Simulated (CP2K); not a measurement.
Two runs for the C K edge of formic acid dimer. Run A: CP2K XAS_TDP, all-electron GAPW, PBEh(45%), aug-cc-pVDZ, TDA, no relativity. Run B differs in one setting.

First lines with a strength over 0.0015. A:

| atom | energy (eV) | states | strength, one atom |
| --- | --- | --- | --- |
| C2 (bonded to 2 O and H) | 283.23 | 1 | 0.0782 |
|  | 288.24 | 1 | 0.0192 |
|  | 289.78 | 1 | 0.0045 |
|  | 289.83 | 1 | 0.0041 |
|  | 290.99 | 1 | 0.0028 |
| C5 (bonded to 2 O and H) | 283.23 | 1 | 0.0782 |
|  | 288.24 | 1 | 0.0192 |
|  | 289.78 | 1 | 0.0045 |
|  | 289.83 | 1 | 0.0041 |
|  | 290.99 | 1 | 0.0028 |

B:

| atom | energy (eV) | states | strength, one atom |
| --- | --- | --- | --- |
| C2 (bonded to 2 O and H) | 283.06 | 1 | 0.0850 |
|  | 288.65 | 1 | 0.0300 |
|  | 290.77 | 1 | 0.0165 |
|  | 291.45 | 1 | 0.0182 |
|  | 292.84 | 1 | 0.0192 |
| C5 (bonded to 2 O and H) | 283.06 | 1 | 0.0850 |
|  | 288.65 | 1 | 0.0300 |
|  | 290.77 | 1 | 0.0165 |
|  | 291.45 | 1 | 0.0182 |
|  | 292.84 | 1 | 0.0192 |

Q: Which was it: the functional, scalar relativity switched on, the basis, GW2X switched on?

The basis (basis from aug-cc-pVDZ to pc-1; the lines alone don't name the new value). A basis moves diffuse and continuum lines far more than the leading valence line. Against PBEh(45%) in aug-cc-pVDZ, the leading lines move by -0.17 eV (C2, to 283.06) and -0.17 eV (C5, to 283.06); the strength of C2's goes from 0.0782 to 0.0850. The next line of C2 over the strength cut lies 5.59 eV higher, against 5.01.

Measured cost of the runs behind these results (CP2K, PBEh(45%), all-electron, C2H4O4, 10 atoms), all on 2 threads of Arm Neoverse V2, shared host:

| run | basis | wall time |
| --- | --- | --- |
| core-level spectrum | aug-cc-pVDZ | 19 s |
| core-level spectrum (altered settings) | pc-1 | 8.8 s |

[Hosts, paths, dates, database ids (printed as entryN), source tags and the programs' standing remarks are cut or masked in the printed files.]
